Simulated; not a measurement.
# Metal on semiconductor: Si/CoSi2, part 2 of 5

Wanted: barrier heights, local density of states and T(E) for Si/CoSi2. The semiconductor is Si diamond(111), undoped, with its far face capped by hydrogen, and the metal is CoSi2 fluorite(111), in direct contact. After relaxation the nearest pair at the metal is Si–Si at 2.38 Å, along the normal. The common net has a side of 3.868 Å, which strains the semiconductor by +0.0 % and the metal by +2.1 %, against typed lattice constants near PBE's. The first steps treat the bulk crystals alone.

PBE DFT, plane waves, PAW files (the session's first sound run).

So far. Step 2 (Layer spacing of the electrode, 6 atoms, electrode Si …): Little changed from the start: no atom moved by 0.005 Å and no cell edge by 0.1 %.

### 4. Relaxing the interfaces

System of this step: Si/CoSi2. The cell holds 18 atoms: 15 Si, 2 Co and 1 H. Its edges and angles: a = 3.868 Å, b = 3.868 Å, c = 38.564 Å, α = 90.0°, β = 90.0°, γ = 120.0°. Vacuum lies along c.

The bonds at the contact set its dipole, and with it the barrier heights, so the interface is relaxed first in a short slab. The dipole correction removes the field between the unlike outer faces.

Contents of input.yaml:

```yaml
crystal:
  lattice:
    - [3.868, 0.0, 0.0]
    - [-1.934, 3.3497862618, 0.0]
    - [0.0, 0.0, 38.563739936]
  atoms:
    - { symbol: Si, position: [0.0, 0.0, 0.2074487592] }
    - { symbol: Si, position: [0.33333333, 0.66666667, 0.2279215791] }
    - { symbol: Si, position: [0.33333333, 0.66666667, 0.2893400388] }
    - { symbol: Si, position: [0.66666667, 0.33333333, 0.3098128587] }
    - { symbol: Si, position: [0.66666667, 0.33333333, 0.3712313185] }
    - { symbol: Si, position: [0.0, 0.0, 0.3917041384] }
    - { symbol: Si, position: [0.0, 0.0, 0.4505677238] }
    - { symbol: Si, position: [0.33333333, 0.66666667, 0.4710405437] }
    - { symbol: Si, position: [0.33333333, 0.66666667, 0.5324590034] }
    - { symbol: Si, position: [0.66666667, 0.33333333, 0.5529318233] }
    - { symbol: Si, position: [0.66666667, 0.33333333, 0.6143502831] }
    - { symbol: Si, position: [0.0, 0.0, 0.634823103] }
    - { symbol: Si, position: [0.0, 0.0, 0.6936866884] }
    - { symbol: Co, position: [0.33333333, 0.66666667, 0.7134595989] }
    - { symbol: Si, position: [0.66666667, 0.33333333, 0.7332325094] }
    - { symbol: Si, position: [0.33333333, 0.66666667, 0.7727783303] }
    - { symbol: Co, position: [0.66666667, 0.33333333, 0.7925512408] }
    - { symbol: H, position: [0.0, 0.0, 0.1685521169] }
kpoints:
  mp_grid: { grid: [8, 8, 1] }
scf:
  occupations: { method: fermi_dirac, width: 0.1 }
  max_iter: 150
hamiltonian:
  xc: pbe
efield:
  axis: 3
  dipole_correction: true
relax:
  f_tol: 0.04
  max_steps: 60
output:
  forces: true
```

On the command line:

```
$ dft run input.yaml --threads 8 --pin off --max-ram 24576MiB --backend cpu --events-out ev --progress --plain --runs-dir out
```

Numbers of over 12 decimals in the logs are rounded to 6 here.

Output:

```text
[...]
Crystal: 18 atoms, lattice volume = 499.669 Å³
Basis set: ecut = 420 eV, 9873 PW (Γ), exchange–correlation on 54×54×540 points (8 copies of the dense FFT grid, shifted against one another)
Bands: 66, of which v1, the nominal top of the filled ones, is band 48 counted from 1 (47 counted from 0)
Symmetry: 6 space group operations
[...]
k-points: 10 of 64 (time reversal used)
[...]
SCF iter   1: F=—  HF=-19804.650202 eV  |F-HF|=—  |Δ(HF+E_count)|=         —  Δρ=5.01e-3  dr2=1.89e-1  ethr=1.77e-3  p=-0.021 e·Å  D=-7.66e-3 V/Å  ΔV_dip=0.30 eV  dr2_dipole=1.01e-1  V_vac-E_F(+/−)=3.97/3.67 eV  ⟨swp⟩=10.4  Hψ=3880  notcnv=0  defer=6
efield: sawtooth ramp at fractional position 0.9306 (placed from the atoms, in the widest stretch of the axis that holds none; the zero of the levels goes with the place), width 0.1000; the density the first Hamiltonian is built on has a dipole p = -0.021 e·Å; the dipole correction subtracts the counter field D = -7.66e-3 V/Å, which shifts the + side's vacuum level by +0.30 eV against the − side's; the planar-averaged density in the ramp window peaks in size at 6.7e-5 e/Å³
[...]
SCF iter   2: F=—  HF=-19804.926459 eV  |F-HF|=—  |Δ(HF+E_count)|=   2.76e-1  Δρ=7.31e-3  dr2=3.48e0  ethr=1.99e-4  p=0.165 e·Å  D=5.98e-2 V/Å  ΔV_dip=-2.31 eV  dr2_dipole=3.12e0  V_vac-E_F(+/−)=4.02/6.33 eV  ⟨swp⟩=4.3  Hψ=1426  notcnv=0  defer=20  recentre
[...]
SCF iter  11: F=-19804.628261 eV  HF=-19804.628254 eV  |F-HF|=6.76e-6  |Δ(HF+E_count)|=   9.51e-6  Δρ=3.04e-5  dr2=6.24e-6  ethr=4.21e-8  p=0.019 e·Å  D=7.01e-3 V/Å  ΔV_dip=-0.27 eV  dr2_dipole=2.61e-7  V_vac-E_F(+/−)=4.11/4.38 eV  ⟨swp⟩=4.0  Hψ=1960  notcnv=0
WARN: efield: at this solve's end the planar-averaged density reaches 1.73e-5 e/Å³ inside the ramp window [0.9046, 0.0565] (bound 1e-5 e/Å³); by the running means of the window's planes the mean density over a ramp is at most 1.49e-5 e/Å³, which is held to the bound (the quickstart, § The vacuum guard, A window that rings); the window's nearer edge stands 4.32 Å from this solve's nearest atom along the axis. Its work [...]
SCF 1 converged in 11 iterations: F = -19804.628261 eV  dr2 = 6.24e-6
[...]
relax step   1: F+E_penalty+E_count = -19804.62826063 eV  Δ(F+E_penalty+E_count) = +0.000e0 eV  max|allowed force component| = 1.647e0 eV/Å  Δτ_max = 0.0000 Å  (11 SCF iters, dr2 threshold 4.00e-5 eV, accepted)
[...]
SCF iter   1: F=—  HF=-19804.907674 eV  |F-HF|=—  |Δ(HF+E_count)|=         —  Δρ=7.76e-3  dr2=4.23e-1  ethr=4.30e-4  p=0.019 e·Å  D=7.01e-3 V/Å  ΔV_dip=-0.27 eV  dr2_dipole=1.14e-3  V_vac-E_F(+/−)=4.06/4.33 eV  ⟨swp⟩=1.1  Hψ=2460  notcnv=0  defer=15
efield: sawtooth ramp at fractional position 0.9306 (handed on by an earlier solve), width 0.1000; the density the first Hamiltonian is built on has a dipole p = 0.019 e·Å; the dipole correction subtracts the counter field D = 7.01e-3 V/Å, which shifts the + side's vacuum level by -0.27 eV against the − side's; the planar-averaged density in the ramp window peaks in size at 1.1e-5 e/Å³
[...]
SCF iter   2: F=—  HF=-19804.909686 eV  |F-HF|=—  |Δ(HF+E_count)|=   2.01e-3  Δρ=5.82e-3  dr2=3.21e-1  ethr=4.30e-4  p=0.040 e·Å  D=1.43e-2 V/Å  ΔV_dip=-0.55 eV  dr2_dipole=1.49e-2  V_vac-E_F(+/−)=4.05/4.60 eV  ⟨swp⟩=3.0  Hψ=1359  notcnv=0  defer=17
[...]
SCF iter   9: F=-19804.870197 eV  HF=-19804.870198 eV  |F-HF|=1.36e-6  |Δ(HF+E_count)|=   6.45e-5  Δρ=4.41e-5  dr2=4.29e-5  ethr=1.05e-7  p=0.012 e·Å  D=4.17e-3 V/Å  ΔV_dip=-0.16 eV  dr2_dipole=7.49e-6  V_vac-E_F(+/−)=4.16/4.32 eV  ⟨swp⟩=3.7  Hψ=2428  notcnv=0
[...]
SCF 2 converged in 9 iterations: F = -19804.870197 eV  dr2 = 4.29e-5
relax step   2: F+E_penalty+E_count = -19804.87019707 eV  Δ(F+E_penalty+E_count) = -2.419e-1 eV  max|allowed force component| = 8.648e-1 eV/Å  Δτ_max = 0.0954 Å  (9 SCF iters, dr2 threshold 1.00e-4 eV, accepted)
[...]
SCF iter   9: F=-19804.952761 eV  HF=-19804.952748 eV  |F-HF|=1.24e-5  |Δ(HF+E_count)|=   1.48e-5  Δρ=4.04e-5  dr2=1.73e-5  ethr=4.92e-8  p=0.009 e·Å  D=3.08e-3 V/Å  ΔV_dip=-0.12 eV  dr2_dipole=4.27e-6  V_vac-E_F(+/−)=4.20/4.32 eV  ⟨swp⟩=3.7  Hψ=2441  notcnv=0
SCF 3 converged in 9 iterations: F = -19804.952761 eV  dr2 = 1.73e-5
relax step   3: F+E_penalty+E_count = -19804.95276080 eV  Δ(F+E_penalty+E_count) = -8.256e-2 eV  max|allowed force component| = 2.374e-1 eV/Å  Δτ_max = 0.1756 Å  (9 SCF iters, dr2 threshold 4.67e-5 eV, accepted)
[...]
relax step   4: F+E_penalty+E_count = -19804.96102787 eV  Δ(F+E_penalty+E_count) = -8.267e-3 eV  max|allowed force component| = 1.207e-1 eV/Å  Δτ_max = 0.0474 Å  (9 SCF iters, dr2 threshold 4.25e-6 eV, accepted)
SCF iter   1: F=—  HF=-19804.963296 eV  |F-HF|=—  |Δ(HF+E_count)|=         —  Δρ=6.26e-4  dr2=4.16e-3  ethr=1.20e-4  p=0.005 e·Å  D=1.96e-3 V/Å  ΔV_dip=-0.08 eV  dr2_dipole=8.92e-6  V_vac-E_F(+/−)=4.23/4.31 eV  ⟨swp⟩=2.0  Hψ=1094  notcnv=0  defer=14
[...]
SCF iter   9: F=-19804.962812 eV  HF=-19804.962811 eV  |F-HF|=8.98e-7  |Δ(HF+E_count)|=   3.15e-7  Δρ=3.06e-6  dr2=4.84e-8  ethr=1.05e-10  p=0.006 e·Å  D=2.04e-3 V/Å  ΔV_dip=-0.08 eV  dr2_dipole=2.45e-9  V_vac-E_F(+/−)=4.23/4.31 eV  ⟨swp⟩=5.0  Hψ=2240  notcnv=0
SCF 5 converged in 9 iterations: F = -19804.962812 eV  dr2 = 4.84e-8
relax step   5: F+E_penalty+E_count = -19804.96281184 eV  Δ(F+E_penalty+E_count) = -1.784e-3 eV  max|allowed force component| = 6.606e-3 eV/Å  Δτ_max = 0.0115 Å  (9 SCF iters, accepted)
SCF converged after 9 iterations
Free energy (F): -19804.962812 eV
[...]
Internal energy: -19804.843673 eV  (E = F + TS)
E sigma→0 (E₀):  -19804.903242 eV
Entropy (-TS):   -0.119139 eV (-6.619 meV/atom)
Fermi energy:    3.208501 eV
Dipole field:    D = 0.002002 V/Å  (p = 0.005529 e·Å, saw-weighted, corrected)
Work function:   Φ+ = 4.2323 eV   Φ− = 4.3097 eV
Levels:          The Fermi level and band energies are counted from a zero that moves with the ramp; work functions are not
[...]
--- Forces (eV/Å), atoms counted from 1 ---
  atom   1  Si     0.00000000    -0.00000000     0.00572946
  atom   2  Si     0.00000000     0.00000000    -0.00270595
  atom   3  Si     0.00000000    -0.00000000     0.00035876
  atom   4  Si     0.00000000     0.00000000    -0.00242598
  atom   5  Si     0.00000000    -0.00000000    -0.00642903
  atom   6  Si     0.00000000     0.00000000    -0.00254443
  atom   7  Si     0.00000000    -0.00000000     0.00396643
  atom   8  Si     0.00000000     0.00000000     0.00528818
  atom   9  Si     0.00000000    -0.00000000     0.00307660
  atom  10  Si    -0.00000000     0.00000000    -0.00212814
  atom  11  Si     0.00000000    -0.00000000     0.00208127
  atom  12  Si    -0.00000000     0.00000000    -0.00407621
  atom  13  Si     0.00000000    -0.00000000     0.00177281
  atom  14  Co     0.00000000     0.00000000    -0.00048466
  atom  15  Si     0.00000000     0.00000000     0.00399153
  atom  16  Si     0.00000000    -0.00000000    -0.00660603
  atom  17  Co     0.00000000    -0.00000000     0.00219453
  atom  18  H      0.00000000     0.00000000    -0.00105649
  max |Σ_I F_I| component: 2.64e-6 eV/Å
--- Relaxed structure (5 steps of the walk, 5 accepted, 0 SCFs on fresh bases) ---
  F+E_penalty+E_count = -19804.96281184 eV   max|allowed force component| = 6.606e-3 eV/Å
  atoms:
    - { symbol: Si, position: [0, 0, 0.207367] }
    - { symbol: Si, position: [0.333333, 0.666667, 0.227118] }
    - { symbol: Si, position: [0.333333, 0.666667, 0.288456] }
    - { symbol: Si, position: [0.666667, 0.333333, 0.308939] }
    - { symbol: Si, position: [0.666667, 0.333333, 0.370336] }
    - { symbol: Si, position: [-1.9991538647738048e-19, -3.9983077295476106e-19, 0.390766] }
    - { symbol: Si, position: [3.383467782654542e-19, 6.76693556530909e-19, 0.452156] }
    - { symbol: Si, position: [0.333333, 0.666667, 0.472576] }
    - { symbol: Si, position: [0.333333, 0.666667, 0.534007] }
    - { symbol: Si, position: [0.666667, 0.333333, 0.554437] }
    - { symbol: Si, position: [0.666667, 0.333333, 0.615874] }
    - { symbol: Si, position: [2.799793063834463e-19, 5.599586127668925e-19, 0.636137] }
    - { symbol: Si, position: [8.969921170480237e-19, 1.7939842340960482e-18, 0.697898] }
    - { symbol: Co, position: [0.333333, 0.666667, 0.713332] }
    - { symbol: Si, position: [0.666667, 0.333333, 0.729901] }
    - { symbol: Si, position: [0.333333, 0.666667, 0.773355] }
    - { symbol: Co, position: [0.666667, 0.333333, 0.786894] }
    - { symbol: H, position: [0, 0, 0.168344] }
```

It took 23 s on 8 threads of Arm Neoverse V2, shared host; peak memory 1.5 GiB.

The steps of the relaxation:

| step | energy less that of the first step (eV) | largest force component (eV/Å) |
| --- | --- | --- |
| 1 | 0.0000 | 1.6471 |
| 2 | -0.2419 | 0.8648 |
| 3 | -0.3245 | 0.2374 |
| 4 | -0.3328 | 0.1207 |
| 5 | -0.3346 | 0.0066 |

Forces are held to the 6 operations that the run works with; a distortion that breaks them can't arise in this run.

The atoms that moved most (Å):

```
atom     dx     dy      dz  length
Co17  0.000  0.000  -0.218   0.218
Si13  0.000  0.000   0.162   0.162
Si15  0.000  0.000  -0.128   0.128
 Si7  0.000  0.000   0.061   0.061
 Si9  0.000  0.000   0.060   0.060
 Si8  0.000  0.000   0.059   0.059
Si11  0.000  0.000   0.059   0.059
Si10  0.000  0.000   0.058   0.058
```

This step gave:

```
free energy  : -19804.9628 eV
Fermi energy : 3.209 eV
```

The largest force component on a free atom ends at 0.0066 eV/Å. At one or more of this run's solves the program warned of density in the dipole ramp over its bound, where dipole, forces and levels can be off.

(Continued in part 3 of 5.)

[Logs are printed without paths, hosts, clocks, repeated set-up lines and the standing remarks that a program may print on its own settings, such as how far it seeks lower states.]

[Hosts, paths, dates, database ids (printed as entryN), source tags and the programs' standing remarks are cut or masked in the printed files.]
